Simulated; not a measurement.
# NaI (model cell, started as CsCl type): from the cell to its phonons

Aim: the vibrations of NaI (model cell, started as CsCl type), their spectra, and whether the structure is stable.

Main program and level: unnamed code; DFT PBEsol, scalar-relativistic, plane waves, PAW.

The structure was built from a prototype and need not be the compound's stable phase.

## Step 1: Set-up

Symmetry: Pm-3m, No. 221, cubic system. Conventional cell: a = 3.867 Å, b = 3.867 Å, c = 3.867 Å, α = 90.00°, β = 90.00°, γ = 90.00°. Na has 8 I at 3.35 Å nearest. Nearest to I lie 8 Na at 3.35 Å. Farther neighbours and most contacts between anions are not listed.

## Step 2: Bringing the structure to rest

The cell and atoms are relaxed, since residual forces and stress would shift the frequencies.

File input.yaml:

```yaml
crystal:
  lattice:
    - [3.86686, 0.0, 0.0]
    - [0.0, 3.86686, 0.0]
    - [0.0, 0.0, 3.86686]
  atoms:
    - { symbol: Na, position: [0.0, 0.0, 0.0] }
    - { symbol: I, position: [0.5, 0.5, 0.5] }
kpoints:
  mp_grid: { grid: [6, 6, 6] }
hamiltonian:
  xc: pbesol
scf:
  occupations: { method: gaussian, width: 0.02 }
output:
  forces: true
  stress: true
  eigenvalues: true
relax:
  adjacent_minimum: "off"
  f_tol: 0.005
  max_steps: 80
  cell: { stress_tol: 0.05 }
```

On the command line:

```sh
> dft run input.yaml --threads 4 --pin off --max-ram 7168MiB --backend cpu --events-out ev --progress --plain --runs-dir out
```

Numbers of over 12 decimals in the logs are rounded to 6 here.

The program printed:

```text
Engine: dft, x86_64-unknown-linux-gnu
Pseudopotentials: kind: paw
Pseudopotential: Na, paw, valence charge 9, recommended cutoff 420 eV (normal), Na.paw
Pseudopotential: I, paw, valence charge 17, recommended cutoff 420 eV (normal), I.paw
Functional definition: PBEsol
  exchange = pbesol_x
  correlation = pbesol_c
Crystal: 2 atoms, lattice volume = 57.820 Å³
Basis set: ecut = 420 eV, 1141 PW (Γ), exchange–correlation on 54×54×54 points (8 copies of the dense FFT grid, shifted against one another)
Bands: 17, of which v1, the nominal top of the filled ones, is band 13 counted from 1 (12 counted from 0)
Symmetry: 48 space group operations
Space group: Pm-3m (ITA 221), of the structure as read, at distance tolerance 3.9e-5 Å
k-points: 20 of 216
Non-local potential: Na, projectors of the file, l = 0: 3, l = 1: 2, l = 2: 1
Non-local potential: I, projectors of the file, l = 0: 2, l = 1: 2, l = 2: 2, l = 3: 2
PAW form: soft (Blöchl's): semilocal exchange-correlation on the pseudo side does not see the compensation charge
PAW frozen core: Na, regenerated for the run's functional, and the local potential with it (the file was generated under x = pbe(κ = 0.804, μ = 0.219515), c = pbe(β = 0.066725))
PAW frozen core: I, regenerated for the run's functional, and the local potential with it (the file was generated under x = pbe(κ = 0.804, μ = 0.219515), c = pbe(β = 0.066725))
PAW one-centre angular grid: Na, 110 points (default); XC on 64 Gauss nodes
PAW one-centre angular grid: I, 590 points (default); XC on 64 Gauss nodes
Initial density: superposition of atomic densities (neutral atoms: chi_scale 0, normalization atom), corrected by the library's trained network
Initial wavefunctions: pseudopotential atomic-orbital guess
Functional: x = pbesol(κ = 0.804, μ = 0.123457), c = pbesol(β = 0.046)
SCF iter   1: F=—  HF=-8910.373470 eV  |F-HF|=—  |Δ(HF+E_count)|=         —  Δρ=2.22e-3  dr2=1.47e-3  ethr=1.77e-3  ⟨swp⟩=6.3  Hψ=1859  notcnv=0
preconditioner: auto → Resta (q_TF=auto, 2.388 Å⁻¹)  ε∞=2.7  [insulator: Δε(μ)=2.399 eV  Ē_g=10.751 eV  σ=0.020 eV  W_gap=1.00  n_scr=18 (ndim 8)  ℏωp=13.8 eV  f_vac=0.023  D(μ)=0.00/eV (n_scr^D=0)  ε∞_Penn≈2.7]
SCF iter   2: F=—  HF=-8910.371563 eV  |F-HF|=—  |Δ(HF+E_count)|=   1.91e-3  Δρ=1.18e-3  dr2=8.97e-4  ethr=5.64e-6  ⟨swp⟩=2.0  Hψ=837  notcnv=0
SCF iter   3: F=—  HF=-8910.371417 eV  |F-HF|=—  |Δ(HF+E_count)|=   1.46e-4  Δρ=2.93e-4  dr2=4.34e-5  ethr=3.45e-6  ⟨swp⟩=2.0  Hψ=658  notcnv=0
SCF iter   4: F=—  HF=-8910.371355 eV  |F-HF|=—  |Δ(HF+E_count)|=   6.17e-5  Δρ=1.10e-4  dr2=5.20e-6  ethr=1.67e-7  ⟨swp⟩=2.0  Hψ=580  notcnv=0
SCF iter   5: F=—  HF=-8910.371359 eV  |F-HF|=—  |Δ(HF+E_count)|=   3.88e-6  Δρ=2.82e-5  dr2=6.83e-7  ethr=2.00e-8  ⟨swp⟩=2.1  Hψ=432  notcnv=0
SCF iter   6: F=-8910.371359 eV  HF=-8910.371359 eV  |F-HF|=1.86e-10  |Δ(HF+E_count)|=   1.91e-7  Δρ=3.91e-6  dr2=1.66e-8  ethr=3.85e-10  ⟨swp⟩=4.0  Hψ=1577  notcnv=0
SCF 1 converged in 6 iterations: F = -8910.371359 eV  dr2 = 1.66e-8
  greatest PAW one-centre occupation: 0.999 electrons in one spin orbital (limit 2), on the Na atom at site 0 (counted from 0), in its partial waves of l = 0
relax step   1: F+E_penalty+E_count = -8910.37135938 eV  Δ(F+E_penalty+E_count) = +0.000e0 eV  max|allowed force component| = 2.644e-29 eV/Å  Δτ_max = 0.0000 Å  P = +2.192 GPa  Ω = 57.820 Å³  (6 SCF iters, dr2 threshold 1.00e-7 eV, accepted)
Crystal: 2 atoms, lattice volume = 60.908 Å³
Basis set: ecut = 420 eV, 1213 PW (Γ), exchange–correlation on 54×54×54 points (8 copies of the dense FFT grid, shifted against one another)
Initial density: handed on by an earlier stage of this run
Initial wavefunctions: those handed on with the density
iter 1 solved again at ethr=1.49e-5 eV; its pass at ethr=3.10e-3 eV (dr2=3.86e-3 eV) is discarded
SCF iter   1: F=—  HF=-8910.401997 eV  |F-HF|=—  |Δ(HF+E_count)|=         —  Δρ=1.88e-3  dr2=3.90e-3  ethr=1.49e-5  ⟨swp⟩=2.0  Hψ=2420  notcnv=0
preconditioner: auto → Resta (q_TF=auto, 2.367 Å⁻¹)  ε∞=2.6  [insulator: Δε(μ)=2.393 eV  Ē_g=10.613 eV  σ=0.020 eV  W_gap=1.00  n_scr=18 (ndim 8)  ℏωp=13.5 eV  f_vac=0.032  D(μ)=0.00/eV (n_scr^D=0)  ε∞_Penn≈2.6]
SCF iter   2: F=—  HF=-8910.400354 eV  |F-HF|=—  |Δ(HF+E_count)|=   1.64e-3  Δρ=8.77e-4  dr2=9.14e-4  ethr=1.49e-5  ⟨swp⟩=2.2  Hψ=558  notcnv=0
SCF iter   3: F=—  HF=-8910.399886 eV  |F-HF|=—  |Δ(HF+E_count)|=   4.68e-4  Δρ=2.54e-4  dr2=6.90e-5  ethr=3.52e-6  ⟨swp⟩=2.0  Hψ=489  notcnv=0
SCF iter   4: F=—  HF=-8910.399836 eV  |F-HF|=—  |Δ(HF+E_count)|=   5.00e-5  Δρ=6.20e-5  dr2=2.50e-6  ethr=2.65e-7  ⟨swp⟩=2.3  Hψ=457  notcnv=0
SCF iter   5: F=-8910.399837 eV  HF=-8910.399836 eV  |F-HF|=3.90e-8  |Δ(HF+E_count)|=   4.38e-7  Δρ=7.15e-6  dr2=2.38e-8  ethr=7.69e-10  ⟨swp⟩=4.7  Hψ=1860  notcnv=0
SCF 2 converged in 5 iterations: F = -8910.399837 eV  dr2 = 2.38e-8
relax step   2: F+E_penalty+E_count = -8910.39983651 eV  Δ(F+E_penalty+E_count) = -2.848e-2 eV  max|allowed force component| = 8.480e-30 eV/Å  Δτ_max = 0.0000 Å  P = +0.857 GPa  Ω = 60.908 Å³  energy of the carried Pulay correction = -2.906e-4 eV  (5 SCF iters, dr2 threshold 2.00e-7 eV, accepted)
Crystal: 2 atoms, lattice volume = 63.069 Å³
Basis set: ecut = 420 eV, 1237 PW (Γ), exchange–correlation on 54×54×54 points (8 copies of the dense FFT grid, shifted against one another)
iter 1 solved again at ethr=7.29e-6 eV; its pass at ethr=3.10e-3 eV (dr2=1.90e-3 eV) is discarded
SCF iter   1: F=—  HF=-8910.407144 eV  |F-HF|=—  |Δ(HF+E_count)|=         —  Δρ=1.27e-3  dr2=1.91e-3  ethr=7.29e-6  ⟨swp⟩=2.0  Hψ=2398  notcnv=0
preconditioner: auto → Resta (q_TF=auto, 2.354 Å⁻¹)  ε∞=2.6  [insulator: Δε(μ)=2.320 eV  Ē_g=10.473 eV  σ=0.020 eV  W_gap=1.00  n_scr=18 (ndim 8)  ℏωp=13.2 eV  f_vac=0.044  D(μ)=0.00/eV (n_scr^D=0)  ε∞_Penn≈2.6]
SCF iter   2: F=—  HF=-8910.406342 eV  |F-HF|=—  |Δ(HF+E_count)|=   8.02e-4  Δρ=5.84e-4  dr2=4.44e-4  ethr=7.29e-6  ⟨swp⟩=2.0  Hψ=552  notcnv=0
SCF iter   3: F=—  HF=-8910.406114 eV  |F-HF|=—  |Δ(HF+E_count)|=   2.28e-4  Δρ=1.71e-4  dr2=3.27e-5  ethr=1.71e-6  ⟨swp⟩=2.0  Hψ=474  notcnv=0
SCF iter   4: F=—  HF=-8910.406091 eV  |F-HF|=—  |Δ(HF+E_count)|=   2.29e-5  Δρ=4.12e-5  dr2=1.24e-6  ethr=1.26e-7  ⟨swp⟩=2.2  Hψ=478  notcnv=0
SCF iter   5: F=-8910.406091 eV  HF=-8910.406091 eV  |F-HF|=1.19e-8  |Δ(HF+E_count)|=   1.61e-7  Δρ=4.82e-6  dr2=1.07e-8  ethr=7.69e-10  ⟨swp⟩=7.1  Hψ=1683  notcnv=0
SCF 3 converged in 5 iterations: F = -8910.406091 eV  dr2 = 1.07e-8
relax step   3: F+E_penalty+E_count = -8910.40609087 eV  Δ(F+E_penalty+E_count) = -6.254e-3 eV  max|allowed force component| = 3.826e-29 eV/Å  Δτ_max = 0.0000 Å  P = +0.123 GPa  Ω = 63.069 Å³  energy of the carried Pulay correction = -4.851e-4 eV  (5 SCF iters, dr2 threshold 2.00e-7 eV, accepted)
[...]
relax step   4: F+E_penalty+E_count = -8910.40621183 eV  Δ(F+E_penalty+E_count) = -1.210e-4 eV  max|allowed force component| = 1.104e-29 eV/Å  Δτ_max = 0.0000 Å  P = +0.004 GPa  Ω = 63.462 Å³  energy of the carried Pulay correction = -5.197e-4 eV  (5 SCF iters, dr2 threshold 3.79e-8 eV, accepted)
Initial wavefunctions: pseudopotential atomic-orbital guess (no wavefunctions were taken with the density)
iter 1 solved again at ethr=3.34e-6 eV; its pass at ethr=3.10e-3 eV (dr2=8.69e-4 eV) is discarded
SCF iter   1: F=—  HF=-8910.397934 eV  |F-HF|=—  |Δ(HF+E_count)|=         —  Δρ=1.02e-3  dr2=2.82e-5  ethr=3.34e-6  ⟨swp⟩=2.0  Hψ=2662  notcnv=0
preconditioner: auto → Resta (q_TF=auto, 2.351 Å⁻¹)  ε∞=2.6  [insulator: Δε(μ)=2.285 eV  Ē_g=10.432 eV  σ=0.020 eV  W_gap=1.00  n_scr=18 (ndim 8)  ℏωp=13.2 eV  f_vac=0.044  D(μ)=0.00/eV (n_scr^D=0)  ε∞_Penn≈2.6]
SCF iter   2: F=—  HF=-8910.404825 eV  |F-HF|=—  |Δ(HF+E_count)|=   6.89e-3  Δρ=5.15e-4  dr2=4.67e-6  ethr=1.08e-7  ⟨swp⟩=2.0  Hψ=574  notcnv=0
SCF iter   3: F=—  HF=-8910.406314 eV  |F-HF|=—  |Δ(HF+E_count)|=   1.49e-3  Δρ=2.24e-4  dr2=1.72e-6  ethr=1.80e-8  ⟨swp⟩=2.0  Hψ=493  notcnv=0
SCF iter   4: F=—  HF=-8910.406630 eV  |F-HF|=—  |Δ(HF+E_count)|=   3.16e-4  Δρ=1.29e-5  dr2=5.98e-8  ethr=6.61e-9  ⟨swp⟩=2.0  Hψ=480  notcnv=0
SCF iter   5: F=—  HF=-8910.406631 eV  |F-HF|=—  |Δ(HF+E_count)|=   7.36e-7  Δρ=2.85e-6  dr2=7.93e-9  ethr=2.30e-10  ⟨swp⟩=3.0  Hψ=587  notcnv=0
SCF iter   6: F=—  HF=-8910.406631 eV  |F-HF|=—  |Δ(HF+E_count)|=   9.30e-9  Δρ=8.11e-7  dr2=7.63e-10  ethr=3.05e-11  ⟨swp⟩=2.0  Hψ=477  notcnv=0
SCF iter   7: F=—  HF=-8910.406631 eV  |F-HF|=—  |Δ(HF+E_count)|=  8.00e-11  Δρ=3.23e-7  dr2=1.87e-10  ethr=2.94e-12  ⟨swp⟩=2.0  Hψ=457  notcnv=0
SCF iter   8: F=-8910.406631 eV  HF=-8910.406631 eV  |F-HF|=1.82e-12  |Δ(HF+E_count)|=  1.64e-11  Δρ=5.21e-8  dr2=4.58e-12  ethr=1.00e-12  ⟨swp⟩=5.2  Hψ=1630  notcnv=0
SCF 5 converged in 8 iterations: F = -8910.406631 eV  dr2 = 4.58e-12
relax step   5: F+E_penalty+E_count = -8910.40663096 eV  Δ(F+E_penalty+E_count) = -4.191e-4 eV  max|allowed force component| = 7.379e-30 eV/Å  Δτ_max = 0.0000 Å  P = +0.000 GPa  Ω = 63.462 Å³  stress off target by 3.60e-4 GPa  SCF on the basis re-selected at this cell (its energy is not comparable with the rows above)  (8 SCF iters)
basis re-selected at this cell: Δ(F+E_penalty+E_count) = -4.191e-4 eV, ΔP = -0.004 GPa vs the last step (what re-selecting the basis moved, of the pressure what is left beyond the Pulay correction that the steps carried, after the strain that the cell walked since its last selection, with what the two solves' SCF thresholds leave and, on support functions, any second-order correction that the steps lacked; it is no m [...]
SCF converged after 8 iterations
Free energy (F): -8910.406631 eV
Harris-Foulkes:  -8910.406631 eV  (|F-HF|=1.82e-12)
Internal energy: -8910.406631 eV  (E = F + TS)
E sigma→0 (E₀):  -8910.406631 eV
Fermi energy:    5.690562 eV
--- Per-component energies (eV) ---
  E_band       = -596.205235
  E_kinetic    = 310.498072
  E_local      = -3210.314130  (includes V_loc(G=0)·N_el)
  E_nonlocal   = 27.254797
  E_hartree    = 1455.879122
  E_xc         = -165.804146
  E_vxc        = -178.411901  (∫ρ·V_xc dr)
  E_paw        = -4990.529290  (= ΣΔE_a)
  E_vpaw       = -456.990326  (= ΣTr[D̂ρ^β])
  E_aug_tail   = -0.000007  (compensation charges beyond the density's cutoff)
  E_ewald      = -2337.857884
  E_core_change = 0.466836  (= ΣΔE_core)
  E_smearing   = -0.000000  (= −TS)
  E_closure    = 0.000000  (closes the sum)
  Σ components = -8910.406631   (vs F -8910.406631, Δ=0.00e0)
--- Forces (eV/Å), atoms counted from 1 ---
  atom   1  Na    -0.00000000     0.00000000    -0.00000000
  atom   2  I      0.00000000     0.00000000    -0.00000000
  max |Σ_I F_I| component: 1.47e-29 eV/Å
--- Stress (GPa, compression-positive) ---
        0.000360      -0.000000      -0.000000
        0.000000       0.000360       0.000000
       -0.000000       0.000000       0.000360
  P = ⅓ Tr σ = 0.0004 GPa (0.004 kbar)
--- Band table (eV; the first three rows and the last of 20) ---
  k-point 0: bands = [... 9 lower, -7.4635, 3.8526, 3.8526, 3.8526, 6.8226, 9.9732, 9.9732, 15.9186]
  k-point 1: bands = [... 9 lower, -7.3788, 2.8584, 3.9345, 3.9345, 7.5363, 10.2067, 10.8565, 14.4458]
  k-point 2: bands = [... 9 lower, -7.1965, 1.5676, 4.1100, 4.1100, 8.4962, 10.8716, 11.5698, 13.0244]
  k-point 19: bands = [... 9 lower, -6.4794, 2.2955, 2.2955, 2.2955, 8.5755, 8.5755, 8.5755, 11.2553]
--- Relaxed structure (4 steps of the walk, 4 accepted, 1 SCFs on fresh bases) ---
  F+E_penalty+E_count = -8910.40663096 eV   max|allowed force component| = 7.379e-30 eV/Å   (the final SCF, on the basis selected at the relaxed cell)
  cell:  # Å, volume = 63.4620 Å³
    - [3.988761, 0, 0]
    - [0, 3.988761, 0]
    - [0, 0, 3.988761]
  atoms:
    - { symbol: Na, position: [0, 0, 0] }
    - { symbol: I, position: [0.5, 0.5, 0.5] }
```

The job ended after 2 s (4 threads of Intel Xeon Platinum 8375C at 2.90GHz (Ice Lake), shared host; peak memory 0.42 GiB).

The steps of the relaxation:

| step | energy less that of the first step (eV) | largest force component (eV/Å) | pressure (GPa) | volume (Å³) |
| --- | --- | --- | --- | --- |
| 1 | 0.0000 | 0.0000 | 2.19 | 57.82 |
| 2 | -0.0285 | 0.0000 | 0.86 | 60.91 |
| 3 | -0.0347 | 0.0000 | 0.12 | 63.07 |
| 4 | -0.0349 | 0.0000 | 0.00 | 63.46 |
| 5* | -0.0353 | 0.0000 | 0.00 | 63.46 |

Relaxation steps marked * repeat the geometry before them on a plane-wave basis chosen anew for their cell, so energy and pressure can jump there.

Forces are held to the 48 operations that the run works with; a distortion that breaks them can't arise in this run.

| conventional cell, symmetrised | before | after | change |
| --- | --- | --- | --- |
| a (Å) | 3.867 | 3.989 | +3.2 % |
| b (Å) | 3.867 | 3.989 | +3.2 % |
| c (Å) | 3.867 | 3.989 | +3.2 % |
| volume (Å³/atom) | 28.91 | 31.73 | +9.8 % |

The relaxed structure:

```xyz
2
Lattice="3.9888 0.0000 0.0000 0.0000 3.9888 0.0000 0.0000 0.0000 3.9888" Properties=species:S:1:pos:R:3 pbc="T T T"
Na    0.0000    0.0000    0.0000
I     1.9944    1.9944    1.9944
```

Numbers from this step:

- pressure: 3.60e-4 GPa
- gap on the k-mesh: 2.264 eV
- volume per atom: 31.73 Å³
- direct gap on mesh: 2.660 eV

In this step the volume went from 28.91 to 31.73 Å³/atom.

## Step 3: Relaxation

The relaxation is repeated from its end on the same settings, as a check that it has come to rest.

Changes to input.yaml since step 2:

```diff
@@ -2,5 +2,5 @@
   lattice:
-    - [3.86686, 0.0, 0.0]
-    - [0.0, 3.86686, 0.0]
-    - [0.0, 0.0, 3.86686]
+    - [3.9887609471, 0.0, 0.0]
+    - [0.0, 3.9887609471, 0.0]
+    - [0.0, 0.0, 3.9887609471]
   atoms:
```

The program printed:

```text
[...]
Crystal: 2 atoms, lattice volume = 63.462 Å³
Basis set: ecut = 420 eV, 1237 PW (Γ), exchange–correlation on 54×54×54 points (8 copies of the dense FFT grid, shifted against one another)
Bands: 17, of which v1, the nominal top of the filled ones, is band 13 counted from 1 (12 counted from 0)
Symmetry: 48 space group operations
[...]
k-points: 20 of 216
[...]
k-point 19: bands = [... 9 lower, -6.4794, 2.2955, 2.2955, 2.2955, 8.5755, 8.5755, 8.5755, 11.2553]
--- Relaxed structure (1 steps of the walk, 1 accepted, 1 SCFs on fresh bases) ---
[...]
cell:  # Å, volume = 63.4620 Å³
    - [3.9887609471, 0.0, 0.0]
    - [0.0, 3.9887609471, 0.0]
    - [0.0, 0.0, 3.9887609471]
  atoms:
    - { symbol: Na, position: [0.0, 0.0, 0.0] }
    - { symbol: I, position: [0.5, 0.5, 0.5] }
[key lines of the parts left out:]
SCF converged after 6 iterations
Free energy (F): -8910.406631 eV
Fermi energy:    5.690561 eV
P = ⅓ Tr σ = 0.0004 GPa (0.004 kbar)
```

Run time: 0.97 s. Hardware: 4 threads; peak memory 0.4 GiB; 2.8 s of CPU time.

Little changed from the start: no atom moved by 0.005 Å and no cell edge by 0.1 %.

Numbers from this step:

```yaml
pressure: 3.61e-4 GPa
```

In this step the volume went from 31.73 to 31.73 Å³/atom.

## Step 4: Relaxing to small forces for the phonons

Phonons need a cell at rest on their own settings, so the relaxation is repeated with tight tolerances on forces and stress, using the mesh and the filling of the phonon run that follows.

input.yaml, the sections that differ from step 3:

```yaml
kpoints:
  mp_grid: { grid: [8, 8, 8] }
scf:
  occupations: { method: fixed }
output:
  forces: true
  stress: true
  eigenvalues: true
  write_density: true
  write_potential: true
  elf: true
  volumetric_format: npy
relax:
  adjacent_minimum: "off"
  f_tol: 0.001
  max_steps: 60
  cell: { stress_tol: 0.01 }
# crystal, hamiltonian: as in step 3
```

The program printed:

```text
[...]
Crystal: 2 atoms, lattice volume = 63.462 Å³
Basis set: ecut = 420 eV, 1237 PW (Γ), exchange–correlation on 54×54×54 points (8 copies of the dense FFT grid, shifted against one another)
Bands: 17, of which v1, the nominal top of the filled ones, is band 13 counted from 1 (12 counted from 0)
Symmetry: 48 space group operations
[...]
k-points: 35 of 512
[...]
k-point 2: bands = [... 9 lower, -7.2844, 2.1575, 4.0292, 4.0292, 8.0361, 10.5010, 11.5186, 13.6604]
  k-point 34: bands = [... 9 lower, -6.4716, 2.3017, 2.3017, 2.3017, 8.5848, 8.5848, 8.5848, 11.2703]
--- Relaxed structure (3 steps of the walk, 3 accepted, 1 SCFs on fresh bases) ---
[...]
cell:  # Å, volume = 63.3924 Å³
    - [3.987301, 0, 0]
    - [0, 3.987301, 0]
    - [0, 0, 3.987301]
  atoms:
    - { symbol: Na, position: [0, 0, 0] }
    - { symbol: I, position: [0.5, 0.5, 0.5] }
[key lines of the parts left out:]
SCF converged after 8 iterations
Free energy (F): -8910.408548 eV
Fermi energy:    4.568361 eV
P = ⅓ Tr σ = 0.0004 GPa (0.004 kbar)
```

Run time: 2.3 s. Hardware: 4 threads; peak memory 0.44 GiB; 7.6 s of CPU time.

Little changed from the start: no atom moved by 0.005 Å and no cell edge by 0.1 %.

Numbers from this step:

- pressure: 3.87e-4 GPa
- gap on the k-mesh: 2.267 eV
- volume per atom: 31.70 Å³

ELF in the ac plane at fractional y = 0.000, with atoms of Na within 0.2 Å of it. It is the smooth field of the valence electrons, not physical close to the nuclei.

Ten even steps from '_' (0.01) to '@' (0.60), each cell a mean:
```
**@@@@--______________++@@%%
@@@@**..______________::##@@
**==..__________________::++
____________________________
__________..........________
________............________
________............________
________............________
__________..........________
____________......__________
==::____________________..--
@@%%==________________..**@@
##@@%%::______________==@@@@
--##@@==______________**@@**
```
Columns run along a (4.0 Å), rows up along c (4.0 Å). Atoms in or near the plane, at fractional coordinates: Na at (0.00, 0.00).

Valence density in the ac plane at fractional y = 0.000, with atoms of Na within 0.2 Å of it. It is the smooth field of the valence electrons, not physical close to the nuclei.

Ten steps, logarithmic in the rise over the least value, from '0' (0 e/Å³) to '9' (19 e/Å³), each cell a mean:
```
98410000000268
65200000000136
21000000000012
00000000000000
00000000000000
00000000000000
00000000000000
00000000000000
00000000000000
00000000000000
11000000000001
54100000000024
87410000000158
98510000000269
```
Columns run along a (4.0 Å), rows up along c (4.0 Å). Atoms in or near the plane, at fractional coordinates: Na at (0.00, 0.00).

Electrostatic potential energy in the ac plane at fractional y = 0.000, with atoms of Na within 0.2 Å of it. With pseudopotentials it is smooth inside the atoms' cores, unlike the true potential.

Ten even steps from '0' (-52 eV) to '9' (9 eV), each cell a mean:
```
01689999999840
35789999999874
78899999999988
99999999999999
99999999999999
99999999999999
99999999999999
99999999999999
99999999999999
99999999999999
88999999999988
56899999999876
02689999999851
00589999999730
```
Columns run along a (4.0 Å; values clipped at the 3rd and 97th percentile), rows up along c (4.0 Å). Atoms in or near the plane, at fractional coordinates: Na at (0.00, 0.00).

The forces vanish by symmetry and the pressure is 0.000 GPa, within the tolerances set. The cell now holds 31.70 Å³/atom.

(Part 1 of 3 ends here.)

[Logs are printed without paths, hosts, clocks, repeated set-up lines and the standing remarks that a program may print on its own settings, such as how far it seeks lower states.]

[Hosts, paths, dates, database ids (printed as entryN), source tags and the programs' standing remarks are cut or masked in the printed files.]
